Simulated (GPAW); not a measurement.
# Work function of 1T-SbSI monolayer at several levels

Wanted: work functions and dipole of 1T-SbSI monolayer, with the cost of each level. Where a layer proves gapped, the work function hangs on where the smearing puts the Fermi level, and the band edges take its place.

Method: GPAW, PAW setups; layer in a repeated cell with vacuum, relaxation of atoms and in-plane cell, in the first sound run; inputs show where later runs differ, in GPAW 26.7.0.

Most raw output is cut from this account.

## (1) The starting structure

The cell holds 3 atoms: 1 I, 1 Sb and 1 S. Cell: a = 4.137 Å, b = 4.137 Å, c = 16.872 Å, α = 90.0°, β = 90.0°, γ = 120.0°. Vacuum lies along c.

## (2) Relaxation

Forces are removed first; all later runs use this geometry.

run.py

```python
import json
import numpy as np
from ase import Atoms
from ase.filters import FrechetCellFilter
from ase.optimize import BFGS
from gpaw import GPAW, PW

slab = Atoms(
    ['I', 'Sb', 'S'],
    positions=[
        [2.06850, 1.19425, 7.00000],
        [0.00000, 0.00000, 8.79610],
        [-0.00000, 2.38850, 9.87193]],
    cell=[[4.137, 0.0, 0.0], [-2.0685, 3.58275, 0.0], [0.0, 0.0, 16.8719]],
    pbc=[True, True, True])

slab.calc = GPAW(mode=PW(600), xc='PBE', kpts={'size': (9, 9, 1), 'gamma': True},
                 occupations={'name': 'fermi-dirac', 'width': 0.05}, nbands='160%',
                 convergence={'density': 1e-05}, maxiter=200,
                 symmetry={'tolerance': 1e-3}, txt='slab.txt')
result = {}
# The in-plane cell is free; stress needs a cell that repeats along all three vectors
path = []
opt = BFGS(FrechetCellFilter(slab, mask=[1, 1, 0, 0, 0, 1]), maxstep=0.2)
opt.attach(lambda: path.append((slab.get_potential_energy(), slab.positions.tolist(), slab.get_forces().tolist())))
result['relaxed'] = bool(opt.run(fmax=0.02, steps=45))
result['path'] = path
result['cell'] = slab.cell.tolist()
print('in-plane lattice', slab.cell.cellpar().round(4)[[0, 1, 5]])
energy = slab.get_potential_energy()
fermi = slab.calc.get_fermi_level()
v = slab.calc.get_electrostatic_potential().mean((0, 1)) - fermi
n = slab.calc.get_pseudo_density().mean((0, 1))
L = slab.cell[2, 2]
z = np.arange(len(v)) * L / len(v)
low, high = slab.positions[:, 2].min(), slab.positions[:, 2].max()
below, above = np.interp([low - 4.8, high + 4.8], z, v)
slopes = [np.interp(x, z, np.gradient(v, z)) for x in (low - 4.8, high + 4.8)]
eps = np.array([[slab.calc.get_eigenvalues(k, s) for k in range(len(slab.calc.get_ibz_k_points()))]
                for s in range(slab.calc.get_number_of_spins())]) - fermi
top, bottom = eps[eps < 0].max(), eps[eps > 0].min()
dipole = slab.get_dipole_moment()[2]
print(f'energy {energy:.4f} eV, Fermi level {fermi:.4f} eV, dipole {dipole:.5f} e A')
print(f'potential 4.8 A off the faces, from the Fermi level: lower {below:.4f} eV, upper {above:.4f} eV')
print(f'slope of the potential there: lower {slopes[0]:.5f}, upper {slopes[1]:.5f} eV/A')
print(f'nearest levels on the mesh: {top:.4f} and {bottom:.4f} eV')
print('magnetic moment', round(slab.get_magnetic_moment(), 3))
result.update(energy=energy, fermi=fermi, dipole=dipole, below=below, above=above, slopes=slopes, edges=[top, bottom],
              z=z.tolist(), v=v.tolist(), n=n.tolist(), positions=slab.positions.tolist(),
              forces=slab.get_forces(apply_constraint=False).tolist(), moments=slab.get_magnetic_moments().tolist())
json.dump(result, open('result.json', 'w'))
```

The run is started by

```
> OMP_NUM_THREADS=1 OPENBLAS_NUM_THREADS=1 python run.py
```

Elapsed: 15 min, on 1 thread of Arm Neoverse N1, shared host; peak memory 0.45 GiB.

This step gave:

```
dipole along the normal                    : -0.04818 e·Å
levels nearest the Fermi level on the mesh : -0.8337, 0.7397 eV from the Fermi level
```

The electrostatic potential energy of an electron (without an applied field's), less the Fermi level, planar mean by z:

```tsv
z (Å)	electrostatic potential energy of an electron (without an applied field's), less the Fermi level, planar mean (eV)
0.0	5.09
0.5	5.07
1.0	5.05
1.5	5.03
2.0	5.01
2.5	5.00
3.0	4.98
3.5	4.96
4.0	4.93
4.5	4.85
5.0	4.57
5.5	3.35
6.0	-1.54
6.5	-12.9
7.0	-10.8
7.5	-1.54
8.0	-1.63
8.5	-10.1
9.0	-13.5
9.5	-6.62
10.0	-10.5
10.5	-4.23
11.0	2.96
11.5	4.77
12.0	5.15
12.5	5.22
13.0	5.22
13.5	5.21
14.0	5.19
14.5	5.17
15.0	5.15
15.5	5.14
16.0	5.12
16.5	5.10
```

The pseudo valence density, planar mean oscillates, so the rows of the table below give means over windows of 0.5 Å about each position, cut where the curve ends. Its maxima inside the range that stand out by 2 % of the span (Å: e/Å³): 6.15: 0.263, 7.21: 0.288, 8.79: 1.10. Its minima: 6.68: 0.128, 7.91: 0.193.

The pseudo valence density, planar mean by z; means over each step:

z (Å), pseudo valence density, planar mean (e/Å³) and a bar:
```
      3.0       0.00 
      3.5       0.00 
      4.0       0.00 
      4.5       0.00 
      5.0       0.02 #
      5.5       0.08 ###
      6.0       0.21 #######
      6.5       0.19 ######
      7.0       0.23 ########
      7.5       0.24 ########
      8.0       0.22 #######
      8.5       0.65 ######################
      9.0       0.89 ##############################
      9.5       0.43 ##############
     10.0       0.31 ##########
     10.5       0.25 ########
     11.0       0.12 ####
     11.5       0.03 #
     12.0       0.01 
     12.5       0.00 
     13.0       0.00 
     13.5       0.00
```

The relaxation lowered the energy of the cell by 0.410 eV (energies extrapolated to zero smearing; the optimiser's log prints free energies). The largest force left on a free atom is 0.013 eV/Å.

## (3) Plane waves, PBE

With the geometry fixed, the planar mean of the potential gives the vacuum level on each side.

This step: GPAW, PAW setups; slab in vacuum (GPAW 26.7.0).

The cell differs from the one that the last finished run ended in (c 16.872 → 17.446 Å).

run.py, as its differences from that of step 2:

```diff
@@ -3,4 +3,2 @@
 from ase import Atoms
-from ase.filters import FrechetCellFilter
-from ase.optimize import BFGS
 from gpaw import GPAW, PW
@@ -10,21 +8,14 @@
     positions=[
-        [2.06850, 1.19425, 7.00000],
-        [0.00000, 0.00000, 8.79610],
-        [-0.00000, 2.38850, 9.87193]],
-    cell=[[4.137, 0.0, 0.0], [-2.0685, 3.58275, 0.0], [0.0, 0.0, 16.8719]],
-    pbc=[True, True, True])
+        [2.04192, 1.17891, 7.00000],
+        [0.00000, -0.00000, 9.13938],
+        [0.00000, 2.35781, 10.44610]],
+    cell=[[4.08384, 0.0, 0.0], [-2.04192, 3.53672, 0.0], [0.0, 0.0, 17.4461]],
+    pbc=[True, True, False])
 
-slab.calc = GPAW(mode=PW(600), xc='PBE', kpts={'size': (9, 9, 1), 'gamma': True},
+slab.calc = GPAW(mode=PW(400), xc='PBE', kpts={'size': (9, 9, 1), 'gamma': True},
                  occupations={'name': 'fermi-dirac', 'width': 0.05}, nbands='160%',
                  convergence={'density': 1e-05}, maxiter=200,
+                 poissonsolver={'dipolelayer': 'xy'},
                  symmetry={'tolerance': 1e-3}, txt='slab.txt')
 result = {}
-# The in-plane cell is free; stress needs a cell that repeats along all three vectors
-path = []
-opt = BFGS(FrechetCellFilter(slab, mask=[1, 1, 0, 0, 0, 1]), maxstep=0.2)
-opt.attach(lambda: path.append((slab.get_potential_energy(), slab.positions.tolist(), slab.get_forces().tolist())))
-result['relaxed'] = bool(opt.run(fmax=0.02, steps=45))
-result['path'] = path
-result['cell'] = slab.cell.tolist()
-print('in-plane lattice', slab.cell.cellpar().round(4)[[0, 1, 5]])
 energy = slab.get_potential_energy()
```

Run time: 39 s. Hardware: 1 thread; peak memory 0.2 GiB.

Numbers from this step:

| Quantity | Value |
| --- | --- |
| dipole along the normal | -0.03275 e·Å |
| levels nearest the Fermi level on the mesh | -0.8333, 0.7386 eV from the Fermi level |
| upper work function | 5.297 eV |
| lower work function | 4.887 eV |
| upper ionisation energy | 6.130 eV |

Table of electrostatic potential energy of an electron (without an applied field's), less the Fermi level, planar mean by z:

```tsv
z (Å)	electrostatic potential energy of an electron (without an applied field's), less the Fermi level, planar mean (eV)
0	5.09
1	4.89
2	4.89
3	4.89
4	4.88
5	4.75
6	2.14
7	-15.0
8	-0.526
9	-13.5
10	-6.83
11	-0.403
12	5.02
13	5.28
14	5.30
15	5.30
16	5.30
17	5.30
```

The pseudo valence density, planar mean oscillates, so the rows of the table below give means over windows of 1 Å about each position, cut where the curve ends. Its maxima inside the range that stand out by 2 % of the span (Å: e/Å³): 6.5: 0.264, 7.5: 0.288, 9.0: 1.05. Its minima: 6.9: 0.145, 8.2: 0.192.

Table of pseudo valence density, planar mean by z; means over each step:

```tsv
z (Å)	pseudo valence density, planar mean (e/Å³)
3	2.6e-5
4	5.1e-4
5	0.0106
6	0.134
7	0.207
8	0.233
9	0.749
10	0.387
11	0.194
12	0.0224
13	9.9e-4
14	5.1e-5
```

The layer is gapped, so the Fermi level lies somewhere inside the gap, set by smearing and numerics, and these work functions are no property of the material; the band edges below the vacuum level are. The potential is flat to 1.5e-4 eV/Å where it is read, so the vacuum is wide enough.

## (4) Self-consistent run: xc = "revPBE"

The same geometry under revPBE, to see how far the functional moves the levels against the vacuum.

run.py, as its differences from that of step 3:

```diff
@@ -14,3 +14,3 @@
 
-slab.calc = GPAW(mode=PW(400), xc='PBE', kpts={'size': (9, 9, 1), 'gamma': True},
+slab.calc = GPAW(mode=PW(400), xc='revPBE', kpts={'size': (9, 9, 1), 'gamma': True},
                  occupations={'name': 'fermi-dirac', 'width': 0.05}, nbands='160%',
```

It took 37 s on 1 thread; peak memory 0.21 GiB.

Numbers from this step:

```yaml
dipole_along_the_normal: -0.03273 e·Å
levels_nearest_the_fermi_level_on_the_mesh: -0.8538, 0.7600 eV from the Fermi level
upper_work_function: 5.187 eV
lower_work_function: 4.777 eV
upper_ionisation_energy: 6.040 eV
```

Electrostatic potential energy of an electron (without an applied field's), less the Fermi level, planar mean against z:

```tsv
z (Å)	electrostatic potential energy of an electron (without an applied field's), less the Fermi level, planar mean (eV)
0.0	4.98
0.5	4.78
1.0	4.78
1.5	4.78
2.0	4.78
2.5	4.78
3.0	4.78
3.5	4.78
4.0	4.77
4.5	4.75
5.0	4.64
5.5	4.16
6.0	2.05
6.5	-5.64
7.0	-15.1
7.5	-6.41
8.0	-0.619
8.5	-4.18
9.0	-13.6
9.5	-10.6
10.0	-6.93
10.5	-10.6
11.0	-0.495
11.5	3.91
12.0	4.91
12.5	5.13
13.0	5.17
13.5	5.18
14.0	5.19
14.5	5.19
15.0	5.19
15.5	5.19
16.0	5.19
16.5	5.19
17.0	5.19
```

The pseudo valence density, planar mean by z:

```tsv
z (Å)	pseudo valence density, planar mean (e/Å³)
0.00	0
0.43	0
0.86	0
1.29	0
1.94	1.3e-6
2.37	3.3e-6
2.80	1.0e-5
3.23	3.5e-5
3.66	1.3e-4
4.09	4.5e-4
4.74	0.00307
5.17	0.0113
5.60	0.0407
6.03	0.130
6.46	0.264
6.89	0.145
7.54	0.288
7.97	0.204
8.40	0.225
8.83	0.664
9.26	1.04
9.69	0.435
10.34	0.291
10.77	0.270
11.20	0.145
11.63	0.0446
12.06	0.0117
12.49	0.00308
13.14	4.4e-4
13.57	1.2e-4
14.00	3.4e-5
14.43	9.5e-6
14.86	2.6e-6
15.29	0
15.94	0
16.37	0
16.80	0
17.23	0
```

Force by atom:

```tsv
atom	x (eV/Å)	y (eV/Å)	z (eV/Å)	size
I1	0.000	0.000	-0.122	0.122
Sb2	0.000	0.000	0.010	0.010
S3	0.000	0.000	0.110	0.110
```

The highest filled level lies 0.854 eV under the Fermi level, so the ionisation energy from the upper face is 5.187 + 0.854 = 6.040 eV, against 6.130 eV in the base run.

## (5) Self-consistent run: xc = "vdW-DF2"

The same geometry under vdW-DF2, to see how far the functional moves the levels against the vacuum (the van der Waals functionals take revPBE setups).

run.py, as its differences from that of step 4:

```diff
@@ -14,3 +14,3 @@
 
-slab.calc = GPAW(mode=PW(400), xc='revPBE', kpts={'size': (9, 9, 1), 'gamma': True},
+slab.calc = GPAW(mode=PW(400), xc='vdW-DF2', kpts={'size': (9, 9, 1), 'gamma': True},
                  occupations={'name': 'fermi-dirac', 'width': 0.05}, nbands='160%',
```

The job ended after 56 s (1 thread; peak memory 0.37 GiB).

Numbers from this step:

```
dipole along the normal                    : -0.03359 e·Å
levels nearest the Fermi level on the mesh : -0.8559, 0.7600 eV from the Fermi level
upper work function                        : 5.674 eV
lower work function                        : 5.253 eV
upper ionisation energy                    : 6.530 eV
```

The highest filled level lies 0.856 eV under the Fermi level, so the ionisation energy from the upper face is 5.674 + 0.856 = 6.530 eV, against 6.130 eV in the base run.

## (6) OptPBE vdW: xc = "optPBE-vdW"

The same geometry under optPBE-vdW, to see how far the functional moves the levels against the vacuum (the van der Waals functionals take revPBE setups).

run.py, as its differences from that of step 5:

```diff
@@ -14,3 +14,3 @@
 
-slab.calc = GPAW(mode=PW(400), xc='vdW-DF2', kpts={'size': (9, 9, 1), 'gamma': True},
+slab.calc = GPAW(mode=PW(400), xc='optPBE-vdW', kpts={'size': (9, 9, 1), 'gamma': True},
                  occupations={'name': 'fermi-dirac', 'width': 0.05}, nbands='160%',
```

The job ended after 54 s (1 thread; peak memory 0.37 GiB).

Numbers from this step:

```
dipole along the normal                    : -0.03282 e·Å
levels nearest the Fermi level on the mesh : -0.8533, 0.7603 eV from the Fermi level
upper work function                        : 5.500 eV
lower work function                        : 5.089 eV
upper ionisation energy                    : 6.353 eV
```

The electrostatic potential energy of an electron (without an applied field's), less the Fermi level, planar mean by z:

z (Å), electrostatic potential energy of an electron (without an applied field's), less the Fermi level, planar mean (eV) and a bar from the least value:
```
      0.0        5.3 ##############################
      0.5        5.1 #############################
      1.0        5.1 #############################
      1.5        5.1 #############################
      2.0        5.1 #############################
      2.5        5.1 #############################
      3.0        5.1 #############################
      3.5        5.1 #############################
      4.0        5.1 #############################
      4.5        5.0 #############################
      5.0        4.9 #############################
      5.5        4.4 ############################
      6.0        2.2 #########################
      6.5       -5.5 ##############
      7.0      -14.9 
      7.5       -6.3 #############
      8.0       -0.6 #####################
      8.5       -4.1 ################
      9.0      -13.5 ##
      9.5      -10.5 #######
     10.0       -6.8 ############
     10.5      -10.5 ######
     11.0       -0.3 #####################
     11.5        4.1 ############################
     12.0        5.2 ##############################
     12.5        5.4 ##############################
     13.0        5.5 ##############################
     13.5        5.5 ##############################
     14.0        5.5 ##############################
     14.5        5.5 ##############################
     15.0        5.5 ##############################
     15.5        5.5 ##############################
     16.0        5.5 ##############################
     16.5        5.5 ##############################
     17.0        5.5 ##############################
```

The highest filled level lies 0.853 eV under the Fermi level, so the ionisation energy from the upper face is 5.500 + 0.853 = 6.353 eV, against 6.130 eV in the base run.

## (7) Self-consistent run: xc = "RPBE"

The same geometry under RPBE, to see how far the functional moves the levels against the vacuum.

run.py, as its differences from that of step 6:

```diff
@@ -14,3 +14,3 @@
 
-slab.calc = GPAW(mode=PW(400), xc='optPBE-vdW', kpts={'size': (9, 9, 1), 'gamma': True},
+slab.calc = GPAW(mode=PW(400), xc='RPBE', kpts={'size': (9, 9, 1), 'gamma': True},
                  occupations={'name': 'fermi-dirac', 'width': 0.05}, nbands='160%',
```

It took 37 s on 1 thread; peak memory 0.21 GiB.

Numbers from this step:

- dipole along the normal: -0.03304 e·Å
- levels nearest the Fermi level on the mesh: -0.8581, 0.7658 eV from the Fermi level
- upper work function: 5.186 eV
- lower work function: 4.773 eV
- upper ionisation energy: 6.044 eV

The highest filled level lies 0.858 eV under the Fermi level, so the ionisation energy from the upper face is 5.186 + 0.858 = 6.044 eV, against 6.130 eV in the base run.

## (8) Self-consistent run: xc = "LDA"

The same geometry under LDA, to see how far the functional moves the levels against the vacuum.

run.py, as its differences from that of step 7:

```diff
@@ -14,3 +14,3 @@
 
-slab.calc = GPAW(mode=PW(400), xc='RPBE', kpts={'size': (9, 9, 1), 'gamma': True},
+slab.calc = GPAW(mode=PW(400), xc='LDA', kpts={'size': (9, 9, 1), 'gamma': True},
                  occupations={'name': 'fermi-dirac', 'width': 0.05}, nbands='160%',
```

It took 35 s on 1 thread; peak memory 0.2 GiB.

This step gave:

| Item | Value |
| --- | --- |
| dipole along the normal | -0.03057 e·Å |
| levels nearest the Fermi level on the mesh | -0.7863, 0.6907 eV from the Fermi level |
| upper work function | 5.570 eV |
| lower work function | 5.188 eV |
| upper ionisation energy | 6.357 eV |

Table of electrostatic potential energy of an electron (without an applied field's), less the Fermi level, planar mean by z:

```tsv
z (Å)	electrostatic potential energy of an electron (without an applied field's), less the Fermi level, planar mean (eV)
0.0	5.38
0.5	5.19
1.0	5.19
1.5	5.19
2.0	5.19
2.5	5.19
3.0	5.19
3.5	5.19
4.0	5.18
4.5	5.16
5.0	5.05
5.5	4.57
6.0	2.45
6.5	-5.23
7.0	-14.6
7.5	-5.97
8.0	-0.156
8.5	-3.66
9.0	-13.1
9.5	-10.1
10.0	-6.49
10.5	-10.2
11.0	-0.141
11.5	4.27
12.0	5.29
12.5	5.51
13.0	5.56
13.5	5.57
14.0	5.57
14.5	5.57
15.0	5.57
15.5	5.57
16.0	5.57
16.5	5.57
17.0	5.57
```

The highest filled level lies 0.786 eV under the Fermi level, so the ionisation energy from the upper face is 5.570 + 0.786 = 6.357 eV, against 6.130 eV in the base run.

(Part 1 of 2 ends here.)

[Logs are printed without paths, hosts, clocks, repeated set-up lines and the standing remarks that a program may print on its own settings, such as how far it seeks lower states.]

[Hosts, paths, dates, database ids (printed as entryN), source tags and the programs' standing remarks are cut or masked in the printed files.]
